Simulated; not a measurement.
# How settings change the result for liquid K2CO3 at 1190 K (108 atoms), part 2 of 3

One fixed geometry of liquid K2CO3 at 1190 K (108 atoms) is solved on a ladder of settings. A setting counts as converged where the r.m.s. difference of forces stays under 1 % of the r.m.s. force.

Kohn-Sham DFT, PBE, PAW (set soft_2), plane waves.

The cell: 18 C, 54 O and 36 K. The network of bonds at the start is that of the classical potential that made the cell. Only the Γ point is sampled, in a cell whose shortest periodic width is 13 Å.

So far. Step 2 (Plane-wave single point): The r.m.s. force component of 2.5 eV/Å and the pressure of 3.9 GPa set the scale for the differences below.

## 3. Charge -1 (smearing 0.025 eV, spin polarised)

One electron is added with the atoms held, which probes the frontier levels; spin is allowed. Besides, the occupations change to fermi-dirac smearing of 0.025 eV.

File input.yaml:

```yaml
crystal:
  lattice:
    - [12.95478, 0.0, 0.0]
    - [0.0, 12.95478, 0.0]
    - [0.0, 0.0, 12.95478]
  atoms:
    [... the 108 atom lines of step 2 ...]
total_charge: -1
kpoints:
  mp_grid: { grid: [1, 1, 1] }
hamiltonian:
  xc: pbe
scf:
  occupations: { method: fermi_dirac, width: 0.025 }
  lower_state_search: "off"
output:
  forces: true
  stress: true
  populations: true
  dos:
    method: { smearing: { sigma: 0.15 } }
    de: 0.1
    projected: { site_lists: { C: [C], K: [K], O: [O] } }
  eigenvalues: true
  write_density: true
  write_potential: true
  volumetric_format: npy
magnetization:
  spin_polarized: true
```

Launch:

```console
$ dft run input.yaml --threads 4 --pin off --max-ram 8192MiB --backend cpu --events-out ev --progress --plain --runs-dir out
```

Numbers of over 12 decimals in the logs are rounded to 6 here.

The program printed:

```text
[...]
Crystal: 108 atoms, lattice volume = 2174.153 Å³
Basis set: ecut = 420 eV, 42499 PW (Γ), exchange–correlation on 180×180×180 points (8 copies of the dense FFT grid, shifted against one another)
Bands: 469, of which v1, the nominal top of the filled ones, is band 361 counted from 1 (360 counted from 0)
Symmetry: 1 space group operations
[...]
k-points: 1
[...]
SCF iter   1: F=—  HF=-90586.457107 eV  |F-HF|=—  |Δ(HF+E_count)|=         —  Δρ=3.13e-2 (↑3.13e-2 ↓3.13e-2)  dr2=1.31e2  dr2_m=0.00e0  M=0.000 μB ∫|m|=0.000 μB  β_m=0.30  ethr=3.10e-3  ⟨swp⟩=7.0  Hψ=2039  notcnv=0  defer=82
[...]
spin=Collinear: Resta preconditioning applied to the charge; magnetization (m = ρ↑ − ρ↓) channel mixes plain (no charge-response kernel on spin).
SCF iter   2: F=—  HF=-90558.062468 eV  |F-HF|=—  |Δ(HF+E_count)|=    2.84e1  Δρ=2.01e-2 (↑2.01e-2 ↓2.01e-2)  dr2=5.02e1  dr2_m=0.00e0  M=0.000 μB ∫|m|=0.000 μB  β_m=0.53  ethr=3.10e-3  ⟨swp⟩=3.0  Hψ=820  notcnv=0  defer=101
SCF iter   3: F=—  HF=-90542.137610 eV  |F-HF|=—  |Δ(HF+E_count)|=    1.59e1  Δρ=6.41e-3 (↑6.41e-3 ↓6.41e-3)  dr2=3.77e0  dr2_m=0.00e0  M=0.000 μB ∫|m|=0.000 μB  β_m=0.61  ethr=3.10e-3  ⟨swp⟩=4.0  Hψ=916  notcnv=0  defer=101
[...]
SCF iter  18: F=-90541.800807 eV  HF=-90541.800807 eV  |F-HF|=2.47e-8  |Δ(HF+E_count)|=   2.75e-8  Δρ=7.82e-7 (↑7.82e-7 ↓7.27e-7)  dr2=4.82e-8  dr2_m=8.13e-10  M=0.753 μB ∫|m|=0.766 μB  β_m=0.60  ethr=1.39e-11  ⟨swp⟩=22.0  Hψ=8311  notcnv=0
SCF iter  19: F=-90541.800807 eV  HF=-90541.800807 eV  |F-HF|=2.58e-9  |Δ(HF+E_count)|=   2.85e-9  Δρ=1.96e-7 (↑1.96e-7 ↓1.69e-7)  dr2=3.76e-9  dr2_m=4.01e-10  M=0.753 μB ∫|m|=0.766 μB  ethr=6.68e-12  ⟨swp⟩=6.0  Hψ=5034  notcnv=0
SCF 1 converged in 19 iterations: F = -90541.800807 eV  dr2 = 3.76e-9
[...]
SCF converged after 19 iterations
Magnetization: 0.7528 μB (360.8764 up, 360.1236 down)
Absolute magnetization: 0.7669 μB (∫|ρ↑−ρ↓|, with the PAW one-centre terms)
[...]
Per-site moments (μB) at R_I (Å): [(7.05188793048512e-5, 0.488361), (0.00101915, 0.525022), (0.00107743, 0.488361), (0.000329774, 0.513117), (0.00046186, 0.512728), [...]
Free energy (F): -90541.800807 eV
[...]
Internal energy: -90541.782106 eV  (E = F + TS)
E sigma→0 (E₀):  -90541.791457 eV
Entropy (-TS):   -0.018702 eV (-0.173 meV/atom)
Fermi energy:    5.016639 eV
[...]
Σ components = -90541.800807   (vs F -90541.800807, Δ=0.00e0)
--- Forces (eV/Å), atoms counted from 1 ---
  atom   1  C     -4.25139029    -2.80093831    -2.75418308
  atom   2  O      1.17981935     1.79376729    -4.68225739
  atom   3  O      8.95509957    -1.96290863     3.50787571
  atom   4  O     -5.73373589     2.04740372     3.76681807
[...]
atom 108  K      0.31714462     0.25044156     0.44893888
  max |Σ_I F_I| component: 2.80e-5 eV/Å
--- Stress (GPa, compression-positive) ---
        4.254272      -0.192615       0.220419
       -0.192615       3.171266      -0.225673
        0.220420      -0.225675       3.851180
  P = ⅓ Tr σ = 3.7589 GPa (37.589 kbar)
--- Band table (eV) ---
[...]
--- Löwdin populations: 108 sites ---
  site symbol       q [e]    m [muB]
     0      C      3.3024     0.0002
     1      O      6.7166     0.0023
     2      O      6.6000     0.0021
[...]
107      K      8.1466     0.0019
  spilling = 0.008628 (of n_electrons = 721.000000)
```

Wall time 2.2 min (4 threads of Arm Neoverse V2, shared host); peak memory 5 GiB.

The program notes that spin was on with no starting moments.

Keys that differ from the reference: magnetization.spin_polarized = true, scf.lower_state_search = "off", scf.occupations.method = "fermi_dirac", scf.occupations.width = 0.025 and total_charge = -1.

Forces differ from the reference by 74 meV/Å r.m.s., 3.0 % of their size. It took 2.2 min and 19 cycles; the reference's time can't be set against it, since the two runs asked for unlike analyses. The charged cell sits on a uniform background, and 2 levels, counted over both spins, are partly filled, with a moment of 0.75 μB; smearing, self-interaction or a start without moments can each leave the charge so.

Numbers from this run:

```
free energy                             : -90541.8008 eV
free energy per atom                    : -838.3500 eV/atom
SCF cycles                              : 19
pressure                                : 3.759 GPa
r.m.s. force component                  : 2.446 eV/Å
longest force                           : 12.6 eV/Å
Fermi energy                            : 5.017 eV
levels partly filled by over 2 per cent : 2
total moment                            : 0.7528 μB
absolute moment                         : 0.7669 μB
spilling of the projection              : 0.008628
```

Length of the force by element and coordination:

| element | coordination | atoms | mean length of the force (eV/Å) | spread | least | most |
| --- | --- | --- | --- | --- | --- | --- |
| C | all | 18 | 4.80 | 1.85 | 0.627 | 8.12 |
| K | all | 36 | 0.620 | 0.291 | 0.191 | 1.29 |
| K | 5 | 6 | 0.568 | 0.280 | 0.191 | 1.06 |
| K | 6 | 18 | 0.639 | 0.324 | 0.199 | 1.18 |
| K | 7 | 7 | 0.540 | 0.135 | 0.321 | 0.716 |
| K | 8 | 3 | 0.771 | 0.372 | 0.423 | 1.29 |
| K | 10 | 2 | 0.653 | 0.0103 | 0.643 | 0.663 |
| O | all | 54 | 4.17 | 3.06 | 0.338 | 12.6 |
| O | 3 | 1 | 9.40 | 0 | 9.40 | 9.40 |
| O | 4 | 7 | 2.79 | 1.64 | 0.870 | 6.39 |
| O | 5 | 26 | 4.45 | 3.11 | 0.808 | 12.6 |
| O | 6 | 16 | 4.17 | 3.18 | 0.848 | 11.7 |
| O | 7 | 4 | 3.51 | 2.61 | 0.338 | 7.47 |

Löwdin charges by element and coordination (they lack the spilled electrons, 0.058 e an atom on average):

| element | coordination | atoms | mean charge (e) | spread | least | most |
| --- | --- | --- | --- | --- | --- | --- |
| C | all | 18 | 0.646 | 0.0287 | 0.586 | 0.698 |
| K | all | 36 | 0.824 | 0.027 | 0.695 | 0.863 |
| K | 5 | 6 | 0.802 | 0.0485 | 0.695 | 0.835 |
| K | 6 | 18 | 0.828 | 0.0143 | 0.795 | 0.849 |
| K | 7 | 7 | 0.817 | 0.0161 | 0.782 | 0.837 |
| K | 8 | 3 | 0.843 | 0.0085 | 0.833 | 0.853 |
| K | 10 | 2 | 0.854 | 0.0083 | 0.846 | 0.863 |
| O | all | 54 | -0.668 | 0.043 | -0.759 | -0.580 |
| O | 3 | 1 | -0.596 | 0 | -0.596 | -0.596 |
| O | 4 | 7 | -0.689 | 0.0489 | -0.742 | -0.580 |
| O | 5 | 26 | -0.664 | 0.0375 | -0.717 | -0.587 |
| O | 6 | 16 | -0.670 | 0.0456 | -0.759 | -0.597 |
| O | 7 | 4 | -0.668 | 0.0332 | -0.705 | -0.619 |

States in the cell by windows of 1 eV, zero at the Fermi level; the larger projections on atomic orbitals stand beside the total:

| from (eV) | to (eV) | total up | total down | O p | K s | C p | K p |
| --- | --- | --- | --- | --- | --- | --- | --- |
| -18 | -17 | 0.0 | 0.0 | 0.0 | 0.0 | 0.0 | 0.0 |
| -17 | -16 | 17.6 | 17.4 | 0.2 | 0.1 | 0.0 | 34.6 |
| -16 | -15 | 62.5 | 62.7 | 0.8 | 0.3 | 0.2 | 123.6 |
| -15 | -14 | 27.8 | 27.9 | 0.6 | 0.1 | 0.1 | 54.7 |
| -14 | -13 | 0.1 | 0.1 | 0.0 | 0.0 | 0.0 | 0.1 |
| -13 | -11 | 0.0 | 0.0 | 0.0 | 0.0 | 0.0 | 0.0 |
| -11 | -10 | 2.4 | 2.4 | 2.5 | 0.1 | 0.0 | 0.1 |
| -10 | -9 | 15.5 | 15.5 | 17.2 | 0.9 | 0.7 | 0.3 |
| -9 | -8 | 27.8 | 27.6 | 34.2 | 0.6 | 13.4 | 0.6 |
| -8 | -7 | 26.3 | 26.5 | 34.1 | 0.5 | 10.2 | 0.4 |
| -7 | -6 | 0.0 | 0.0 | 0.0 | 0.0 | 0.0 | 0.0 |
| -6 | -5 | 0.9 | 0.9 | 1.7 | 0.0 | 0.0 | 0.0 |
| -5 | -4 | 33.0 | 32.9 | 62.8 | 1.4 | 0.1 | 0.3 |
| -4 | -3 | 37.7 | 37.8 | 72.7 | 0.8 | 0.2 | 0.3 |
| -3 | -2 | 11.6 | 11.6 | 22.5 | 0.1 | 0.0 | 0.0 |
| -2 | -1 | 6.9 | 6.9 | 13.5 | 0.1 | 0.0 | 0.0 |
| -1 | 0 | 0.6 | 0.3 | 0.0 | 0.7 | 0.0 | 0.0 |
| 0 | 1 | 3.0 | 3.2 | 0.6 | 4.0 | 0.4 | 0.0 |
| 1 | 2 | 11.6 | 11.8 | 2.9 | 12.8 | 2.3 | 0.2 |
| 2 | 3 | 17.5 | 17.5 | 4.5 | 13.2 | 4.3 | 0.1 |
| 3 | 4 | 33.4 | 33.3 | 5.4 | 11.7 | 5.6 | 0.1 |

Between -26 and -18 eV lie 108 more states.

The stored curve holds about 649 of the 721 electrons; the rest, give or take the few that broadening carries across the Fermi level, lie in deeper levels below its range.

The levels nearest the highest filled one (over half full), pooled over k-points and spins:

| level less the highest filled one (eV) | occupation |
| --- | --- |
| -1.69 | 1 |
| -1.59 | 1 |
| -1.59 | 1 |
| -1.49 | 1 |
| -1.49 | 1 |
| 0 | 0.876 |
| 0.0979 | 0.124 |
| 0.544 | 0 |
| 0.690 | 0 |
| 0.945 | 0 |
| 0.952 | 0 |
| 1.00 | 0 |

Spin density in the ab plane at fractional z = 0.264, with atoms of C and O and K within 0.2 Å of it.

Ten even steps from '0' (-0.25 × 1e-3 e/Å³) to '9' (3.95 × 1e-3 e/Å³), each cell a mean:
```
0012100111100011111111101110000011111
0011000110000001111111110000000000000
0000000000000001111111111100000000000
0000000000000001111221111100000000110
0000000000000001111111111000000000000
0000000000000001111111110000110000000
0000000000000000000000000000000000000
0000000000000000000000000000000000000
0000000000000000000010000000000000000
0000000000000000000000000001110000000
0000000000000000111100000111111100000
0000000010000000011111111111111110000
0000000000000000011111101111111110000
0000000000000000001110000011111100000
1110000000000000001100012001110000001
1110000000000000000000011001110000001
0000001000000000000110001111110095000
0000010000000000000011111111110153000
0000000011111111000001111111110000000
0000000111111111001210111111110000000
0000001111111111014510011111110000000
0000111111111110001100011111110000000
1100111111111111000000000111110000011
1000001111111111111111001100000001111
```
Columns run along a (13.0 Å), rows up along b (13.0 Å). Atoms in or near the plane, at fractional coordinates: C at (0.44, 0.23), O at (0.50, 0.16), C at (0.88, 0.78), O at (0.86, 0.31), O at (0.21, 0.51), K at (0.09, 0.95), K at (0.16, 0.30), K at (0.62, 0.38).

Electrostatic potential energy in the ab plane at fractional z = 0.264, with atoms of C and O and K within 0.2 Å of it. With pseudopotentials it is smooth inside the atoms' cores, unlike the true potential.

Values in eV, 13 rows by 16 columns, each cell a mean:
```
-12 -38 -16   5   7   8   7   6   6   3 -16 -24   0   6   7   5
  1 -12  -1   6   8   8   7   6   5   4   3   4   6   6  -1  -4
  8   6   6   6   5   5   6   5   4   4   6   8  -7 -21 -34 -10
  8   8   7   0 -21  -9   5   6   4   4   6   8  -5  -7  -8   7
  8   8   8   3  -9  -2   5   6   5   6   7   7   7   6   7   8
  7   8   6  -3   5   4   2   4   6   7   7   5   4   4   6   7
  7   7  -1 -31  -1  -2 -15  -2   4   3   3   4   5   6   6   8
  7   5   5   5   6   3  -1   3   2 -21 -27  -1   6   6   5   7
  6  -3 -25 -11   5   7   7   6   3 -17 -22   1   7 -16 -13   7
  7  -4 -28 -13   5   7 -10 -23   2   4   3   5   7  -8  -5   8
  8   6   4   4   6   6  -7 -31 -22   6   5   4   5   6   7   8
  8   7   6   6   6   6   7  -2  -7   6   4   2   3   3   5   7
  2  -4   1   5   6   6   7   7   7   4 -11 -18   0   4   6   6
```
Columns run along a (13.0 Å; values clipped at the 3rd and 97th percentile), rows up along b (13.0 Å). Atoms in or near the plane, at fractional coordinates: C at (0.44, 0.23), O at (0.50, 0.16), C at (0.88, 0.78), O at (0.86, 0.31), O at (0.21, 0.51), K at (0.09, 0.95), K at (0.16, 0.30), K at (0.62, 0.38).

## 4. Functional r2SCAN (500 eV)

The meta-GGA r2SCAN uses the kinetic energy density as well as the density and its gradient. Besides, the cutoff goes from 420 to 500 eV.

This step: Kohn-Sham DFT, r2SCAN, PAW (set soft_2), plane waves.

input.yaml, the sections that differ from step 3:

```yaml
hamiltonian:
  xc: r2scan
scf:
  occupations: { method: fixed }
output:
  forces: true
  stress: true
  populations: intrinsic
  dos:
    method: { smearing: { sigma: 0.08 } }
    de: 0.1
    projected: { site_lists: { C: [C], K: [K], O: [O] } }
  eigenvalues: true
# crystal, kpoints: as in step 3
# total_charge: removed
# magnetization: removed
```

The program printed:

```text
[...]
Crystal: 108 atoms, lattice volume = 2174.153 Å³
Basis set: ecut = 500 eV, 55179 PW (Γ), exchange–correlation on 384×384×384 points (64 copies of the dense FFT grid, shifted against one another)
Bands: 468, of which v1, the nominal top of the filled ones, is band 360 counted from 1 (359 counted from 0)
Symmetry: 1 space group operations
[...]
k-points: 1
[...]
SCF iter   1: F=—  HF=-90794.205813 eV  |F-HF|=—  |Δ(HF+E_count)|=         —  Δρ=7.97e-3  dr2=1.41e0  dr2_τ=1.06e1  ethr=1.77e-3  ⟨swp⟩=5.0  Hψ=1659  notcnv=0  defer=106
[...]
SCF iter  10: F=—  HF=-90795.825622 eV  |F-HF|=—  |Δ(HF+E_count)|=   1.29e-6  Δρ=3.16e-6  dr2=2.39e-7  dr2_τ=2.81e-8  ethr=1.35e-10  ⟨swp⟩=3.0  Hψ=691  notcnv=0  defer=106
SCF iter  11: F=-90795.825622 eV  HF=-90795.825622 eV  |F-HF|=2.98e-8  |Δ(HF+E_count)|=   2.04e-7  Δρ=8.93e-7  dr2=2.28e-8  dr2_τ=2.19e-9  ethr=1.39e-11  ⟨swp⟩=17.0  Hψ=3311  notcnv=0
SCF 1 converged in 11 iterations: F = -90795.825622 eV  dr2 = 2.28e-8
[...]
SCF converged after 11 iterations
Free energy (F): -90795.825622 eV
[...]
Internal energy: -90795.825622 eV  (E = F + TS)
E sigma→0 (E₀):  -90795.825622 eV
Fermi energy:    3.293212 eV
[...]
Σ components = -90795.825622   (vs F -90795.825622, Δ=0.00e0)
--- Forces (eV/Å), atoms counted from 1 ---
  atom   1  C     -4.59396646    -3.33306701    -2.67020253
  atom   2  O      1.36129163     1.95698329    -4.25282532
  atom   3  O      8.67058700    -1.65691093     3.23278707
  atom   4  O     -5.24744586     2.18056878     3.48299555
[...]
atom 108  K      0.24037473     0.28759022     0.40797146
  max |Σ_I F_I| component: 2.20e-4 eV/Å
--- Stress (GPa, compression-positive) ---
        2.504001      -0.096002       0.253709
       -0.096002       1.485172      -0.139020
        0.253709      -0.139019       1.914637
  P = ⅓ Tr σ = 1.9679 GPa (19.679 kbar)
--- Band table (eV) ---
[...]
--- intrinsic populations: 108 sites ---
  site symbol       q [e]
     0      C      3.3061
     1      O      6.8451
     2      O      6.7261
[...]
107      K      8.1325
  spilling = -0.000000 (of n_electrons = 720.000000)
```

The job ended after 1.8 min (4 threads; peak memory 5.8 GiB).

Forces differ from the reference by 233 meV/Å r.m.s., 9.5 % of their size; the pressure by -1.9 GPa and the gap by +0.52 eV. It took 1.8 min and 11 cycles; the reference's time can't be set against it, since the two runs asked for unlike analyses.

## 5. R2SCAN+rVV10 (500 eV)

The model changes to r2SCAN+rVV10: the semilocal functional is swapped along with the treatment of dispersion, so the differences belong to both. Besides, the cutoff goes from 420 to 500 eV.

This step: Kohn-Sham DFT, r2SCAN+rVV10, PAW (set soft_2), plane waves.

input.yaml, the sections that differ from step 4:

```yaml
hamiltonian:
  xc: r2scan
  dispersion: rvv10
output:
  forces: true
  stress: true
  populations: true
  dos:
    method: { smearing: { sigma: 0.15 } }
    de: 0.1
    projected: { site_lists: { C: [C], K: [K], O: [O] } }
  eigenvalues: true
# crystal, kpoints, scf: as in step 4
```

The program printed:

```text
[...]
Crystal: 108 atoms, lattice volume = 2174.153 Å³
Basis set: ecut = 500 eV, 55179 PW (Γ), exchange–correlation on 432×432×432 points (64 copies of the dense FFT grid, shifted against one another)
Bands: 468, of which v1, the nominal top of the filled ones, is band 360 counted from 1 (359 counted from 0)
Symmetry: 1 space group operations
[...]
k-points: 1
[... 4 lines on functional and potentials left out ...]
rVV10 density: all electrons in the spheres
[...]
SCF iter   1: F=—  HF=-90747.214000 eV  |F-HF|=—  |Δ(HF+E_count)|=         —  Δρ=7.44e-3  dr2=1.19e0  dr2_τ=1.04e1  ethr=1.77e-3  ⟨swp⟩=5.0  Hψ=1658  notcnv=0  defer=106
[...]
SCF iter  10: F=—  HF=-90748.880554 eV  |F-HF|=—  |Δ(HF+E_count)|=   8.46e-7  Δρ=3.73e-6  dr2=2.89e-7  dr2_τ=3.65e-8  ethr=9.45e-11  ⟨swp⟩=3.0  Hψ=727  notcnv=0  defer=106
SCF iter  11: F=-90748.880554 eV  HF=-90748.880554 eV  |F-HF|=1.91e-8  |Δ(HF+E_count)|=   9.13e-8  Δρ=8.12e-7  dr2=1.71e-8  dr2_τ=1.76e-9  ethr=1.39e-11  ⟨swp⟩=16.0  Hψ=3421  notcnv=0
SCF 1 converged in 11 iterations: F = -90748.880554 eV  dr2 = 1.71e-8
[...]
SCF converged after 11 iterations
Free energy (F): -90748.880554 eV
[...]
Internal energy: -90748.880554 eV  (E = F + TS)
E sigma→0 (E₀):  -90748.880554 eV
Fermi energy:    3.271001 eV
[...]
Σ components = -90748.880554   (vs F -90748.880554, Δ=0.00e0)
--- Forces (eV/Å), atoms counted from 1 ---
  atom   1  C     -4.58285204    -3.29524283    -2.67282632
  atom   2  O      1.34628294     1.94966232    -4.28456248
  atom   3  O      8.69430618    -1.68099475     3.25884587
  atom   4  O     -5.27646505     2.17179454     3.49951983
[...]
atom 108  K      0.23511836     0.28993006     0.40768625
  max |Σ_I F_I| component: 1.00e-4 eV/Å
--- Stress (GPa, compression-positive) ---
        2.022667      -0.103687       0.257166
       -0.103688       1.002967      -0.146221
        0.257166      -0.146221       1.447711
  P = ⅓ Tr σ = 1.4911 GPa (14.911 kbar)
--- Band table (eV) ---
[...]
--- Löwdin populations: 108 sites ---
  site symbol       q [e]
     0      C      3.2588
     1      O      6.7358
     2      O      6.6230
[...]
107      K      8.1357
  spilling = 0.008337 (of n_electrons = 720.000000)
```

It took 4 min on 4 threads; peak memory 7.4 GiB.

The program notes that it cut back its work space to fit the memory limit.

Keys that differ from the reference: hamiltonian.dispersion = "rvv10" and hamiltonian.xc = "r2scan".

Forces differ from the reference by 217 meV/Å r.m.s., 8.8 % of their size; the pressure by -2.4 GPa and the gap by +0.37 eV. It took 4 min and 11 cycles; the reference's time can't be set against it, since the two runs asked for unlike analyses.

## 6. Functional r2SCAN (500 eV)

The meta-GGA r2SCAN uses the kinetic energy density as well as the density and its gradient. Besides, the cutoff goes from 420 to 500 eV.

This step: Kohn-Sham DFT, r2SCAN, PAW (set soft_2), plane waves.

Changes to input.yaml since step 5:

```diff
@@ -11,3 +11,2 @@
   xc: r2scan
-  dispersion: rvv10
 scf:
@@ -19,3 +18,3 @@
   dos:
-    method: { smearing: { sigma: 0.15 } }
+    method: { smearing: { sigma: 0.1 } }
     de: 0.1
```

The program printed:

```text
[...]
Crystal: 108 atoms, lattice volume = 2174.153 Å³
Basis set: ecut = 500 eV, 55179 PW (Γ), exchange–correlation on 384×384×384 points (64 copies of the dense FFT grid, shifted against one another)
Bands: 468, of which v1, the nominal top of the filled ones, is band 360 counted from 1 (359 counted from 0)
Symmetry: 1 space group operations
[...]
k-points: 1
[...]
SCF iter   1: F=—  HF=-90794.205813 eV  |F-HF|=—  |Δ(HF+E_count)|=         —  Δρ=7.97e-3  dr2=1.41e0  dr2_τ=1.06e1  ethr=1.77e-3  ⟨swp⟩=5.0  Hψ=1659  notcnv=0  defer=106
[...]
SCF iter  10: F=—  HF=-90795.825622 eV  |F-HF|=—  |Δ(HF+E_count)|=   1.29e-6  Δρ=3.16e-6  dr2=2.39e-7  dr2_τ=2.81e-8  ethr=1.35e-10  ⟨swp⟩=3.0  Hψ=691  notcnv=0  defer=106
SCF iter  11: F=-90795.825622 eV  HF=-90795.825622 eV  |F-HF|=2.98e-8  |Δ(HF+E_count)|=   2.04e-7  Δρ=8.93e-7  dr2=2.28e-8  dr2_τ=2.19e-9  ethr=1.39e-11  ⟨swp⟩=17.0  Hψ=3311  notcnv=0
SCF 1 converged in 11 iterations: F = -90795.825622 eV  dr2 = 2.28e-8
[...]
SCF converged after 11 iterations
Free energy (F): -90795.825622 eV
[...]
Internal energy: -90795.825622 eV  (E = F + TS)
E sigma→0 (E₀):  -90795.825622 eV
Fermi energy:    3.293212 eV
[...]
Σ components = -90795.825622   (vs F -90795.825622, Δ=0.00e0)
--- Forces (eV/Å), atoms counted from 1 ---
  atom   1  C     -4.59396646    -3.33306701    -2.67020253
  atom   2  O      1.36129163     1.95698329    -4.25282532
  atom   3  O      8.67058700    -1.65691093     3.23278707
  atom   4  O     -5.24744586     2.18056878     3.48299555
[...]
atom 108  K      0.24037473     0.28759022     0.40797146
  max |Σ_I F_I| component: 2.20e-4 eV/Å
--- Stress (GPa, compression-positive) ---
        2.504001      -0.096002       0.253709
       -0.096002       1.485172      -0.139020
        0.253709      -0.139019       1.914637
  P = ⅓ Tr σ = 1.9679 GPa (19.679 kbar)
--- Band table (eV) ---
[...]
--- Löwdin populations: 108 sites ---
  site symbol       q [e]
     0      C      3.2584
     1      O      6.7384
     2      O      6.6255
[...]
107      K      8.1340
  spilling = 0.008285 (of n_electrons = 720.000000)
```

It took 98 s on 4 threads; peak memory 5.8 GiB; 6.4 min of CPU time.

Forces differ from the reference by 233 meV/Å r.m.s., 9.5 % of their size; the pressure by -1.9 GPa and the gap by +0.52 eV. It took 98 s and 11 cycles; the reference's time can't be set against it, since the two runs asked for unlike analyses.

(Continued in part 3 of 3.)

[Logs are printed without paths, hosts, clocks, repeated set-up lines and the standing remarks that a program may print on its own settings, such as how far it seeks lower states.]

[Hosts, paths, dates, database ids (printed as entryN), source tags and the programs' standing remarks are cut or masked in the printed files.]
